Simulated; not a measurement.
# K2AgCl6 (started from the K2PtCl6 type) (Fm-3m): Hubbard U and Hund's J by constrained RPA, part 2 of 2

Wanted: the parameters of a Hubbard-Kanamori model for K2AgCl6 (started from the K2PtCl6 type) (Fm-3m).

Non-magnetic LDA, then constrained RPA, plane waves, PAW.

So far: The starting structure; LDA bands and orbital weights.

The structure was built from a prototype and need not be the compound's stable phase.

### Step 3. Constrained RPA: Ag d + anion p, bands v22 to c1, 2×2×2 mesh, medium accuracy

Constrained RPA screens the interaction with every transition except those inside the target bands, which a later many-body model would treat itself.

This step: constrained RPA on LDA, plane waves, PAW.

File input.yaml:

```yaml
crystal:
  lattice:
    - [4.68802023, 0.0, 4.68802023]
    - [4.68802023, 4.68802023, 0.0]
    - [0.0, 4.68802023, 4.68802023]
  atoms:
    - { symbol: K, position: [0.25, 0.25, 0.25] }
    - { symbol: K, position: [0.75, 0.75, 0.75] }
    - { symbol: Ag, position: [0.0, 0.0, 0.0] }
    - { symbol: Cl, position: [0.2530415075, 0.2530415075, 0.7469584925] }
    - { symbol: Cl, position: [0.7469584925, 0.7469584925, 0.2530415075] }
    - { symbol: Cl, position: [0.2530415075, 0.7469584925, 0.2530415075] }
    - { symbol: Cl, position: [0.7469584925, 0.2530415075, 0.7469584925] }
    - { symbol: Cl, position: [0.7469584925, 0.2530415075, 0.2530415075] }
    - { symbol: Cl, position: [0.2530415075, 0.7469584925, 0.7469584925] }
kpoints:
  mp_grid: { grid: [4, 4, 4] }
hamiltonian:
  xc: lda
scf:
  occupations: { method: gaussian, width: 0.08 }
  n_extra_bands: 19
  max_iter: 150
  lower_state_search: "off"
output:
  crpa:
    kmesh: [2, 2, 2]
    target_bands: [v22, c1]
    projections: [{ species: Ag, l: d, shell: 4 }, { species: Cl, l: p, shell: 3 }]
  local_orbitals:
    kmesh: [4, 4, 4]
    orbitals: [{ species: Ag, l: d, shell: 4 }, { species: Cl, l: p, shell: 3 }]
    window: { bands: [v22, c1] }
    seedname: lo
```

The run is started by

```bash
> dft run input.yaml --threads 4 --pin off --max-ram 14745MiB --backend cpu --events-out ev --progress --plain --runs-dir out
```

Numbers of over 12 decimals in the logs are rounded to 6 here.

The program printed:

```text
[...]
Crystal: 9 atoms, lattice volume = 206.062 Å³
Basis set: ecut = 420 eV, 4015 PW (Γ)
Bands: 59, of which v1, the nominal top of the filled ones, is band 40 counted from 1 (39 counted from 0)
Symmetry: 48 space group operations
[...]
k-points: 8 of 64
[...]
SCF iter   1: F=—  HF=-16723.988152 eV  |F-HF|=—  |Δ(HF+E_count)|=         —  Δρ=7.15e-3  dr2=8.86e-2  ethr=1.77e-3  ⟨swp⟩=7.0  Hψ=2116  notcnv=0  defer=51
[...]
SCF iter   7: F=-16723.959677 eV  HF=-16723.959677 eV  |F-HF|=1.38e-8  |Δ(HF+E_count)|=   6.72e-9  Δρ=3.07e-6  dr2=2.06e-8  ethr=1.27e-10  ⟨swp⟩=15.4  Hψ=2274  notcnv=0
SCF 1 converged in 7 iterations: F = -16723.959677 eV  dr2 = 2.06e-8
[...]
NSCF: frozen V_eff on 11 k-points
[...]
cRPA screening: q 1/8
cRPA screening: q 2/8
cRPA screening: q 5/8 (q-point 4)
cRPA screening: q 8/8
SCF converged after 7 iterations
Free energy (F): -16723.959677 eV
[...]
Internal energy: -16723.950972 eV  (E = F + TS)
E sigma→0 (E₀):  -16723.955324 eV
Entropy (-TS):   -0.008705 eV (-0.967 meV/atom)
Fermi energy:    4.186803 eV
[...]
--- Band table (eV; the first three rows and the last of 8) ---
  k-point 0: bands = [... 36 lower, 3.8612, 3.8612, 3.8612, 4.9637, 4.9637, 9.2367, 9.6464, 10.3546, ... 15 higher]
  k-point 1: bands = [... 36 lower, 3.5495, 3.5495, 3.6902, 4.7526, 4.7526, 9.8377, 10.3895, 10.8546, ... 15 higher]
  k-point 2: bands = [... 36 lower, 3.3305, 3.4132, 3.4132, 4.6153, 4.6153, 10.9477, 11.0576, 11.3205, ... 15 higher]
  k-point 7: bands = [... 36 lower, 3.0462, 3.4134, 3.4134, 4.0454, 4.6582, 11.7206, 12.1157, 12.1157, ... 15 higher]
--- cRPA (band scheme, projected local orbitals): target bands 19..41 (1-based), 23 Wannier function(s), 2×2×2 mesh, 82 bands' worth read of 87 solved, ecut_chi 136.0 eV, v(q+G=0) probe_charge, pair densities all_electron ---
  bands read: the sum over 82 bands ends inside a degenerate multiplet in 1 slot, whose members it reads at an even weight; the widest, k=0: bands 82 to 83 (counted from 1) at 1/2 each
  χ-basis size per q: N_G = 725..754
  window electrons = 43.0000, filled by tetrahedron_uncorrected; constrained ε̄⁻¹(q = 0, 0) head = 0.375961; min gauge Gram eig = 0.7271
  Kanamori averages over each shell's own Wannier functions (sites counted from 0, functions from 1):
  Each shell's averages of U are screened by what lies outside the whole window alone: parameters of one model of all the shells.
    Site 2, 4D, 5 of 5 d orbitals (Wannier functions 1, 2, 3, 4, 5; wannier90's mr 1, 2, 3, 4, 5):
      screened: U = 7.9322 eV, U' = 6.7849 eV, J = 0.5711 eV
      screened, to within: U = 8.4e-3 eV, U' = 8.4e-3 eV, J = 8.3e-4 eV
      bare: V = 19.1307 eV, V' = 17.6564 eV, J = 0.7317 eV
    Site 3, 3P, 3 of 3 p orbitals (Wannier functions 6, 7, 8; wannier90's mr 1, 2, 3):
      screened: U = 6.3990 eV, U' = 5.3565 eV, J = 0.5153 eV
      screened, to within: U = 6.9e-3 eV, U' = 6.9e-3 eV, J = 6.9e-4 eV
      bare: V = 13.8732 eV, V' = 12.3649 eV, J = 0.7472 eV
    Site 4, 3P, 3 of 3 p orbitals (Wannier functions 9, 10, 11; wannier90's mr 1, 2, 3):
      screened: U = 6.3990 eV, U' = 5.3565 eV, J = 0.5153 eV
      screened, to within: U = 6.9e-3 eV, U' = 6.9e-3 eV, J = 6.9e-4 eV
      bare: V = 13.8732 eV, V' = 12.3649 eV, J = 0.7472 eV
    Site 5, 3P, 3 of 3 p orbitals (Wannier functions 12, 13, 14; wannier90's mr 1, 2, 3):
      screened: U = 6.3990 eV, U' = 5.3565 eV, J = 0.5153 eV
      screened, to within: U = 6.9e-3 eV, U' = 6.9e-3 eV, J = 6.9e-4 eV
      bare: V = 13.8732 eV, V' = 12.3649 eV, J = 0.7472 eV
    Site 6, 3P, 3 of 3 p orbitals (Wannier functions 15, 16, 17; wannier90's mr 1, 2, 3):
      screened: U = 6.3990 eV, U' = 5.3565 eV, J = 0.5153 eV
      screened, to within: U = 6.9e-3 eV, U' = 6.9e-3 eV, J = 6.9e-4 eV
      bare: V = 13.8732 eV, V' = 12.3649 eV, J = 0.7472 eV
    Site 7, 3P, 3 of 3 p orbitals (Wannier functions 18, 19, 20; wannier90's mr 1, 2, 3):
      screened: U = 6.3990 eV, U' = 5.3565 eV, J = 0.5153 eV
      screened, to within: U = 6.9e-3 eV, U' = 6.9e-3 eV, J = 6.9e-4 eV
      bare: V = 13.8732 eV, V' = 12.3649 eV, J = 0.7472 eV
    Site 8, 3P, 3 of 3 p orbitals (Wannier functions 21, 22, 23; wannier90's mr 1, 2, 3):
      screened: U = 6.3990 eV, U' = 5.3565 eV, J = 0.5153 eV
      screened, to within: U = 6.9e-3 eV, U' = 6.9e-3 eV, J = 6.9e-4 eV
      bare: V = 13.8732 eV, V' = 12.3649 eV, J = 0.7472 eV
  Hermiticity witness max|P − P†| over intra, direct and exchange elements: 2.31e-14 eV (screened), 3.55e-15 eV (bare)
  Reality witness max|Im| over intra, direct and exchange elements: 2.29e-11 eV (screened), 1.31e-13 eV (bare)
```

Wall time 2.5 min (4 threads of Arm Neoverse V2, shared host); peak memory 1.6 GiB.

Numbers from this step:

```
U                                                 : 7.932 eV
U prime (inter-orbital)                           : 6.785 eV
J                                                 : 0.5711 eV
bare V                                            : 19.13 eV
bare J                                            : 0.7317 eV
stated bound on U                                 : 0.008328 eV
U over bare V                                     : 0.4146
electrons in the window                           : 43.00
head of the constrained inverse dielectric matrix : 0.3760
least eigenvalue of the projection's overlap      : 0.7271
target functions                                  : 23
bands in the sums                                 : 82
r.m.s. miss of the model bands                    : 3.91e-4 eV
width of the target bands                         : 6.907 eV
weight of the projected orbitals in the window    : 0.9662
```

On the Ag d shell, screening brings the on-site interaction from 19.1 eV down to U = 7.93 eV.

Kanamori averages over each shell's functions. Crpa shells, by row:

```csv
site,element,shell,orbitals,U (eV),U' (eV),J (eV),bare V (eV),bare V' (eV),bare J (eV),bound on U (eV)
3,Ag,4D,5,7.932,6.785,0.5711,19.13,17.66,0.7317,0.008328
4,Cl,3P,3,6.399,5.356,0.5153,13.87,12.36,0.7472,0.006806
5,Cl,3P,3,6.399,5.356,0.5153,13.87,12.36,0.7472,0.006806
6,Cl,3P,3,6.399,5.356,0.5153,13.87,12.36,0.7472,0.006806
7,Cl,3P,3,6.399,5.356,0.5153,13.87,12.36,0.7472,0.006806
8,Cl,3P,3,6.399,5.356,0.5153,13.87,12.36,0.7472,0.006806
9,Cl,3P,3,6.399,5.356,0.5153,13.87,12.36,0.7472,0.006806
```

Projected local orbitals of the target window. Electronic bands along the path, in eV, zero at the Fermi level; # counts the bands kept:

```csv
point,#18,#19,#20,#21,#22,#23
Γ,-0.75,-0.33,-0.33,-0.33,0.78,0.78
halfway,-0.88,-0.80,-0.80,-0.34,0.06,0.77
X,-1.14,-1.02,-1.02,-0.78,-0.36,0.76
halfway,-1.12,-1.11,-1.01,-0.56,-0.42,0.70
U,-1.08,-1.02,-0.99,-0.59,-0.26,0.57
jump to K,-1.08,-1.02,-0.99,-0.59,-0.26,0.57
halfway,-0.90,-0.74,-0.71,-0.54,0.44,0.50
Γ,-0.75,-0.33,-0.33,-0.33,0.78,0.78
halfway,-0.86,-0.64,-0.64,-0.50,0.57,0.57
L,-0.89,-0.86,-0.77,-0.77,0.43,0.43
halfway,-0.98,-0.96,-0.83,-0.79,0.12,0.46
W,-1.19,-1.14,-0.77,-0.77,-0.14,0.47
halfway,-1.14,-1.07,-1.05,-0.48,-0.43,0.64
X,-1.14,-1.02,-1.02,-0.78,-0.36,0.76
```

The same for Kohn-Sham, solved directly:

```csv
point,#18,#19,#20,#21,#22,#23
Γ,-0.75,-0.33,-0.33,-0.33,0.78,0.78
X,-1.14,-1.02,-1.02,-0.78,-0.36,0.76
U,-1.08,-1.02,-0.98,-0.59,-0.26,0.57
K,-1.08,-1.02,-0.98,-0.59,-0.26,0.57
Γ,-0.75,-0.33,-0.33,-0.33,0.78,0.78
L,-0.89,-0.86,-0.77,-0.77,0.43,0.43
W,-1.19,-1.14,-0.77,-0.77,-0.14,0.47
X,-1.14,-1.02,-1.02,-0.78,-0.36,0.76
```

Onsite levels, by row:

```csv
orbital,level less Fermi level (eV)
Ag3 dz2,-4.239
Ag3 dxz,-4.602
Ag3 dyz,-4.602
Ag3 dx2-y2,-4.239
Ag3 dxy,-4.602
Cl4 pz,-1.778
Cl4 px,-2.501
Cl4 py,-1.778
Cl5 pz,-1.778
Cl5 px,-2.501
Cl5 py,-1.778
Cl6 pz,-2.501
Cl6 px,-1.778
Cl6 py,-1.778
Cl7 pz,-2.501
Cl7 px,-1.778
Cl7 py,-1.778
Cl8 pz,-1.778
Cl8 px,-1.778
Cl8 py,-2.501
Cl9 pz,-1.778
Cl9 px,-1.778
Cl9 py,-2.501
```

Largest distinct elements between sites. Hoppings, by row:

```csv
from,to,cell,distance (Å),t (eV)
Ag3 dz2,Cl6 pz,0 -1 0,2.373,1.479
Ag3 dx2-y2,Cl4 px,0 0 -1,2.373,1.28
Cl9 py,Ag3 dz2,0 1 1,2.373,0.7393
Cl5 py,Ag3 dxy,1 1 0,2.373,0.6127
Cl5 px,Cl7 pz,0 1 -1,3.355,-0.5324
Cl9 pz,Cl6 py,0 0 0,3.275,0.3546
Cl6 px,Cl4 pz,0 1 -1,3.355,-0.3226
Cl7 pz,Cl9 py,0 0 0,3.275,-0.3106
Cl6 px,Cl5 px,-1 0 0,3.355,0.2681
Cl6 py,Cl9 py,0 0 0,3.275,0.2455
Cl8 py,Cl9 py,1 -1 -1,4.745,-0.0904
Cl6 px,Cl8 px,-1 1 0,3.355,-0.0876
```

### Step 4. Summary of results

| Property | Result |
| --- | --- |
| Ag d + anion p | U 7.93 eV, U′ 6.78 eV, J 0.57 eV, bare V 19.1 eV |
| method | constrained RPA on non-magnetic LDA, 2×2×2 mesh, static; search for lower states off |

What this shows: For Ag d + anion p, screening cuts the on-site interaction from 19.13 eV to 7.93 eV (41 %), while J goes only from 0.73 eV to 0.57 eV: the monopole is screened far more than the multipoles. U − 2J differs from U′ by +0.01 eV, so the Kanamori relation holds well. The parent state is non-magnetic and the interaction static (zero frequency); U depends on the window and the orbitals, so it belongs to this model alone. The bands cross the Fermi level under this constraint, which need not be the crystal's state: magnetic order, correlation or a lattice distortion may open a gap. A window that holds the anion p bands defines a model with explicit ligands; its U belongs to that model and is not the U of DFT+U. Coarse meshes can leave U off its limit, most where the target bands are metallic.

[Paths, hosts, dates, memory and timing lines, banners, echoed tables and standing remarks are left out of the program output.]

[Logs are printed without paths, hosts, clocks, repeated set-up lines and the standing remarks that a program may print on its own settings, such as how far it seeks lower states.]

[Runs of the session that timed out or met a known fault of the program may be left out.]

[Hosts, paths, dates, database ids (printed as entryN), source tags and the programs' standing remarks are cut or masked in the printed files.]
